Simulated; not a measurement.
# Twisted 1T-ZrS2 monolayer on bilayer, 38.21° (63 atoms): geometry optimisation, part 2 of 2

Wanted: the relaxed structure of twisted 1T-ZrS2 monolayer on bilayer, 38.21° (63 atoms) and its electronic structure.

Kohn-Sham DFT, LDA, PAW (set soft_2), plane waves.

The cell: 21 Zr and 42 S. The functional has no dispersion term. Sampling is at Γ alone, for a cell whose shortest periodic width is 8 Å.

So far. Step 3 (Relaxation): The relaxation changed the energy by -9.28 meV/atom, and atoms moved by 0.18 Å r.m.s., 0.28 Å at most.

### Step 5. Single point at the relaxed geometry

One more single point at the end of the walk gives the fuller output and checks the residual forces.

Input file input.yaml:

```yaml
crystal:
  lattice:
    - [9.6834, 0.0, 0.0]
    - [-4.8417, 8.38607, 0.0]
    - [0.0, 0.0, 27.09]
  atoms:
    - { symbol: Zr, position: [0.00124, 0.99769, 0.28293] }
    - { symbol: S, position: [0.18767, 0.24386, 0.33562] }
    - { symbol: S, position: [0.23533, 0.0551, 0.23029] }
    - { symbol: Zr, position: [0.14405, 0.42625, 0.28306] }
    [... 53 atom lines left out ...]
    - { symbol: Zr, position: [0.00227, 0.00752, 0.71645] }
    - { symbol: S, position: [0.76328, 0.80672, 0.76921] }
    - { symbol: S, position: [0.81021, 0.04224, 0.66374] }
    - { symbol: Zr, position: [0.14563, 0.72202, 0.71631] }
    - { symbol: S, position: [0.90727, 0.52133, 0.76942] }
    - { symbol: S, position: [0.95272, 0.75601, 0.66378] }
kpoints:
  mp_grid: { grid: [1, 1, 1] }
hamiltonian:
  xc: lda
scf:
  occupations: { method: gaussian, width: 0.025 }
output:
  forces: true
  populations: intrinsic
  dos:
    method: { smearing: { sigma: 0.1 } }
    de: 0.1
    projected:
      site_lists:
        S: [S]
        Zr: [Zr]
        layer_1: [0, 1, 2, 3, 4, 5, 6, 7, 8, 9, 10, 11, 12, 13, 14, 15, 16, 17, 18, 19, 20]
        layer_2: [21, 22, 23, 24, 25, 26, 27, 28, 29, 30, 31, 32, 33, 34, 35, 36, 37, 38, 39, 40, 41]
        layer_3: [42, 43, 44, 45, 46, 47, 48, 49, 50, 51, 52, 53, 54, 55, 56, 57, 58, 59, 60, 61, 62]
  eigenvalues: true
  write_density: true
  write_potential: true
  volumetric_format: npy
  elf: true
```

The run is started by

```sh
dft run input.yaml --threads 4 --pin off --max-ram 8192MiB --backend cpu --events-out ev --progress --plain --runs-dir out
```

The log of the run:

```text
[...]
Crystal: 63 atoms, lattice volume = 2199.862 Å³
Basis set: ecut = 420 eV, 42859 PW (Γ)
Bands: 315, of which v1, the nominal top of the filled ones, is band 252 counted from 1 (251 counted from 0)
Symmetry: 1 space group operations
[...]
k-points: 1
[...]
SCF iter   1: F=—  HF=-122244.506992 eV  |F-HF|=—  |Δ(HF+E_count)|=         —  Δρ=5.08e-3  dr2=7.28e-1  ethr=1.77e-3  ⟨swp⟩=6.0  Hψ=1187  notcnv=0  defer=18
[...]
SCF iter  10: F=-122244.395947 eV  HF=-122244.395947 eV  |F-HF|=3.70e-8  |Δ(HF+E_count)|=   1.38e-8  Δρ=8.92e-7  dr2=6.10e-8  ethr=1.98e-11  ⟨swp⟩=19.0  Hψ=2444  notcnv=0
SCF 1 converged in 10 iterations: F = -122244.395947 eV  dr2 = 6.10e-8
[...]
WARN: The output density's exchange-correlation potential varies sharply where the density is thin. Do not read a vacuum level from v_tot or v_xc, or from such a field of the output density. On a cell that repeats whose density bears no net charge and no dipole along the vacuum's axis use v_es (v_loc + v_h of the components); [...]
SCF converged after 10 iterations
Free energy (F): -122244.395947 eV
[...]
Internal energy: -122244.395947 eV  (E = F + TS)
E sigma→0 (E₀):  -122244.395947 eV
Fermi energy:    2.854934 eV
[...]
--- Forces (eV/Å), atoms counted from 1 ---
  atom   1  Zr    -0.00341839     0.00423597    -0.01216048
  atom   2  S      0.00411414    -0.00557015     0.00821246
  atom   3  S     -0.00202545     0.00566876     0.00628358
  atom   4  Zr    -0.00420283     0.00041256    -0.01254815
  atom   5  S      0.00523169    -0.00694062     0.00135692
  atom   6  S     -0.00342700     0.00645545     0.00148442
  atom   7  Zr     0.00049856     0.00277073    -0.01405311
  atom   8  S      0.00195859    -0.00667956     0.00422959
  atom   9  S     -0.00419840     0.00034937     0.00676220
  atom  10  Zr    -0.00040558    -0.00332335    -0.00944562
  atom  11  S      0.00549671    -0.00539175     0.00131999
  atom  12  S     -0.00443309     0.00313103     0.00820161
  atom  13  Zr     0.00293786     0.00785880    -0.01352554
  atom  14  S      0.00264420    -0.00717309    -0.00143189
[...]
atom  62  S     -0.00031372     0.00078175     0.00744232
  atom  63  S     -0.00652161    -0.00217597     0.01232581
  max |Σ_I F_I| component: 6.51e-4 eV/Å
--- Band table (eV) ---
[...]
--- intrinsic populations: 63 sites ---
  site symbol       q [e]
     0     Zr     11.2863
     1      S      6.3576
     2      S      6.3562
[...]
62      S      6.3575
  spilling = -0.000000 (of n_electrons = 504.000000)
```

Run time: 33 s. Hardware: 4 threads of Arm Neoverse V1, shared host; peak memory 2.1 GiB.

The program notes that the exchange-correlation potential is rough where the density is thin.

Numbers from this run:

| Quantity | Value |
| --- | --- |
| free energy | -122244.3959 eV |
| free energy per atom | -1940.3872 eV/atom |
| SCF cycles | 10 |
| r.m.s. force component | 0.00895 eV/Å |
| longest force | 0.03797 eV/Å |
| Fermi energy | 2.855 eV |
| gap (highest filled to lowest empty level) | 1.707 eV |
| potential in mid-vacuum, over the Fermi level | 5.786 eV |
| potential 4.5 Å over the upper face | 5.784 eV |
| potential 4.5 Å under the lower face | 5.788 eV |

Intrinsic-atomic-orbital charges by element:

| element | coordination | atoms | mean charge (e) | spread | least | most |
| --- | --- | --- | --- | --- | --- | --- |
| S | all | 42 | -0.356 | 0.0027 | -0.359 | -0.344 |
| Zr | all | 21 | 0.712 | 0.0018 | 0.709 | 0.714 |

By region:

| region | atoms | mean length of the force (eV/Å) | net charge (e) |
| --- | --- | --- | --- |
| layer 1 | 21 | 0.011 | 0 |
| layer 2 | 21 | 0.014 | 0 |
| layer 3 | 21 | 0.018 | 0 |

States in the cell by windows of 1 eV, zero at the Fermi level; the larger projections on atomic orbitals stand beside the total:

| from (eV) | to (eV) | total | S p | Zr d | layer 2 | layer 3 | layer 1 | S s |
| --- | --- | --- | --- | --- | --- | --- | --- | --- |
| -18 | -14 | 0.0 | 0.0 | 0.0 | 0.0 | 0.0 | 0.0 | 0.0 |
| -14 | -13 | 6.0 | 0.1 | 0.0 | 2.0 | 2.0 | 2.0 | 3.6 |
| -13 | -12 | 65.7 | 0.6 | 6.9 | 21.7 | 22.0 | 21.9 | 53.5 |
| -12 | -11 | 12.4 | 0.1 | 0.9 | 4.3 | 4.0 | 4.1 | 10.8 |
| -11 | -6 | 0.0 | 0.0 | 0.0 | 0.0 | 0.0 | 0.0 | 0.0 |
| -6 | -5 | 1.8 | 1.2 | 0.5 | 0.9 | 0.4 | 0.4 | 0.1 |
| -5 | -4 | 62.8 | 42.2 | 14.3 | 21.1 | 20.5 | 20.7 | 1.6 |
| -4 | -3 | 74.6 | 50.5 | 21.1 | 23.0 | 25.5 | 25.4 | 1.2 |
| -3 | -2 | 61.8 | 47.0 | 11.4 | 21.6 | 19.8 | 19.4 | 1.4 |
| -2 | -1 | 39.2 | 35.7 | 2.0 | 12.3 | 13.0 | 13.5 | 0.7 |
| -1 | 0 | 11.8 | 10.9 | 0.7 | 4.1 | 3.8 | 3.8 | 0.0 |
| 0 | 1 | 27.5 | 5.0 | 21.3 | 9.4 | 8.6 | 8.5 | 0.1 |
| 1 | 2 | 40.1 | 9.4 | 28.3 | 12.8 | 12.4 | 13.3 | 0.4 |

The stored curve holds about 336 of the 504 electrons; the rest, give or take the few that broadening carries across the Fermi level, lie in deeper levels below its range.

The levels nearest the highest filled one (over half full), pooled over k-points and spins:

```
level less the highest filled one (eV)  occupation
                                -0.101           2
                               -0.0749           2
                               -0.0695           2
                               -0.0512           2
                                -0.032           2
                                     0           2
                                  1.71           0
                                  1.72           0
                                  1.72           0
                                  1.73           0
                                  1.74           0
                                  1.74           0
```

Planar average of the electrostatic potential energy along the normal, with the Fermi level as zero, after a running mean with a triangular window 4 Å wide at its base:

| height (Å) | potential energy (eV) |
| --- | --- |
| 0.0 | 5.79 |
| 0.7 | 5.79 |
| 1.6 | 5.79 |
| 2.3 | 5.79 |
| 3.1 | 5.75 |
| 3.8 | 5.47 |
| 4.7 | 3.82 |
| 5.4 | 0.99 |
| 6.2 | -3.87 |
| 6.9 | -7.19 |
| 7.8 | -8.79 |
| 8.5 | -7.02 |
| 9.2 | -3.67 |
| 10.0 | 0.43 |
| 10.7 | 1.25 |
| 11.6 | -1.34 |
| 12.3 | -5.12 |
| 13.1 | -8.35 |
| 13.8 | -8.48 |
| 14.7 | -5.41 |
| 15.4 | -1.60 |
| 16.2 | 1.38 |
| 16.9 | 0.92 |
| 17.8 | -2.93 |
| 18.5 | -6.49 |
| 19.2 | -8.65 |
| 20.0 | -7.67 |
| 20.7 | -4.60 |
| 21.6 | 0.29 |
| 22.3 | 3.40 |
| 23.1 | 5.33 |
| 23.8 | 5.73 |
| 24.7 | 5.78 |
| 25.4 | 5.78 |
| 26.2 | 5.79 |
| 26.9 | 5.79 |

Valence density in the ca plane at fractional y = 0.000, with atoms of Zr and S within 0.2 Å of it. It is the smooth field of the valence electrons, not physical close to the nuclei.

Ten steps, logarithmic in the rise over the least value, from '0' (0.0 e/Å³) to '9' (3.9 e/Å³), each cell a mean:
```
56767653221110000123589997421100000000000000
35677643222211001234568875321100000000000000
23555555433221112456555543222100000000000000
12334688753221123567764322221100000000000000
11224799863221124677765322211100000000000000
11234799863211124677765322211000000000000000
12334577643221113566654332222100000000000000
23344444444332112345544444443210000000000000
23444333445543111123334455655320000000000000
12333333456654211122233456666421000000000000
12233334566654211223333346665421000000000000
11223455556543212344443345554320000000000000
11234577654432112456554333433210000000000000
12344688753321113466654322222100000000000000
23445577543221112456554332221100000000000000
23444444444432112344444334443210000000000000
12333333456653211123333345665421000000000000
11222233567765311112222356776531000000000000
01112224577775311112222356777531000000000000
01122224567765311122222356776531000000000000
12333333456654211122333445665421000000000000
34565433344432101122346665443210000000000000
46777643222211000122479996422100000000000000
57646653211110000112589997421100000000000000
```
Columns run along c (16.0 Å, from fractional 0.41 to 1.00 of the cell), rows up along a (9.7 Å). Atoms in or near the plane, at fractional coordinates: S at (0.45, 0.00), Zr at (0.72, 0.00).

ELF in the ca plane at fractional y = 0.000, with atoms of Zr and S within 0.2 Å of it. It is the smooth field of the valence electrons, not physical close to the nuclei.

Ten even steps from '0' (0.00) to '9' (0.89), each cell a mean:
```
00000000000000000027858710000389724885200000
00000000000000001113687324420169999852001100
00000000000000001110122579872026897433211110
00000000000000001111126899996102442378741121
00000000000000000111148875898300011588961110
00000000000000000000147875898200111588851010
00000000000000001111025899996102553256521221
00000000000001346652112588873014776311125664
00000000000024689985210144420025777521368887
00000000000136899997310011000014676422589999
00000000000136899998521233210002343111479999
00000000000025789987522577752000111023358998
00000000000012467775224789984000121257534775
00000000000000123331114899985003553378721221
00000000000000001110013799984015775345411110
00000000000001234542112478862015786311124664
00000000000014689986211244320013666311378998
00000000000146899998621011000001233213688899
00000000000247999788741111000000001114787589
00000000000147999888731122100000011113798799
00000000000135899997310122210013565422589998
00000000000012578853453112100048998752256775
00000000000000123226888511100279978874112211
00000000000000000027617720000499602786200000
```
Columns run along c (16.0 Å, from fractional 0.00 to 0.59 of the cell), rows up along a (9.7 Å). Atoms in or near the plane, at fractional coordinates: Zr at (0.28, 0.00), S at (0.45, 0.00).

Mean intrinsic-atomic-orbital charges: S -0.36, Zr +0.71 e. The largest share in the top eV of filled states is S p (92 % of the projected weight), and in the lowest eV of empty states Zr d (77 % of the projected weight). The potential stands 6.64 eV above the highest filled level over the upper face and 6.64 eV under the lower one, a reading of the ionisation potential at this level on the run's k-points.

A closer look about Zr19, picked at random: 13 atoms, nearest first, numbered in the order of the input, with positions taken from that point.

```
atom      x      y      z  distance (Å)  bonds  intrinsic-atomic-orbital charge (e)
Zr19   0.00   0.00   0.00          0.00      6                                 0.71
 S17   1.30  -1.53   1.43          2.46      3                                -0.36
 S21   1.99   0.48  -1.42          2.49      3                                -0.36
 S12  -0.78  -1.91  -1.43          2.51      3                                -0.36
 S20   0.61   2.06   1.43          2.58      3                                -0.36
 S11  -2.15  -0.33   1.43          2.61      3                                -0.36
 S15  -1.47   1.68  -1.43          2.65      3                                -0.36
 Zr4   3.46  -1.20   0.01          3.66      6                                 0.71
 Zr1  -0.69   3.59   0.00          3.66      6                                 0.71
 Zr7   2.77   2.40   0.01          3.66      6                                 0.71
Zr10  -2.77  -2.40   0.00          3.66      6                                 0.71
Zr13  -3.46   1.20   0.01          3.66      6                                 0.71
Zr16   0.69  -3.59   0.00          3.66      6                                 0.71
```

The column of bonds counts only the pairs S-Zr within 3.28 Å; other neighbours, such as metal atoms beside each other in a compound, aren't counted, and periodic images can show an atom twice.

### Step 6. Results

| Property | Result |
| --- | --- |
| energy change in the relaxation | -9.275 meV/atom |
| r.m.s. displacement | 0.184 Å |
| largest displacement | 0.279 Å |
| free energy per atom | -1940.3872 eV/atom |
| r.m.s. force component | 0.00895 eV/Å |
| gap (highest filled to lowest empty level) | 1.707 eV |
| potential in mid-vacuum, over the Fermi level | 5.786 eV |
| wall time of the 3 DFT runs | 4.5 min |

**Reading.** Relaxation lowers the energy by 9.28 meV/atom and moves atoms by 0.18 Å r.m.s.; the r.m.s. force component goes from 0.21 to 0.0089 eV/Å, and the gap from 1.48 to 1.71 eV. By the final cutoffs no bond was broken or made. From the first step to the last the energy fell by 0.584 eV, and the largest move was 0.28 Å (S53). The S-Zr bonds go from 2.569 Å (spread 0.013) to 2.551 Å (spread 0.065). Counting bonds as in the table, all S atoms have 3 and all Zr atoms have 6 bonded neighbours. The highest filled and lowest empty levels differ by 1.71 eV at Γ alone; the mesh holds the band edges only if they fold onto it, so the gap at this level can be narrower or closed, while local or semilocal functionals tend to narrow gaps against experiment. The potential stands 6.64 eV above the highest filled level over the upper face and 6.64 eV under the lower one, a reading of the ionisation potential at this level on the run's k-points.

[Logs are printed without paths, hosts, clocks, repeated set-up lines and the standing remarks that a program may print on its own settings, such as how far it seeks lower states.]

[Hosts, paths, dates, database ids (printed as entryN), source tags and the programs' standing remarks are cut or masked in the printed files.]
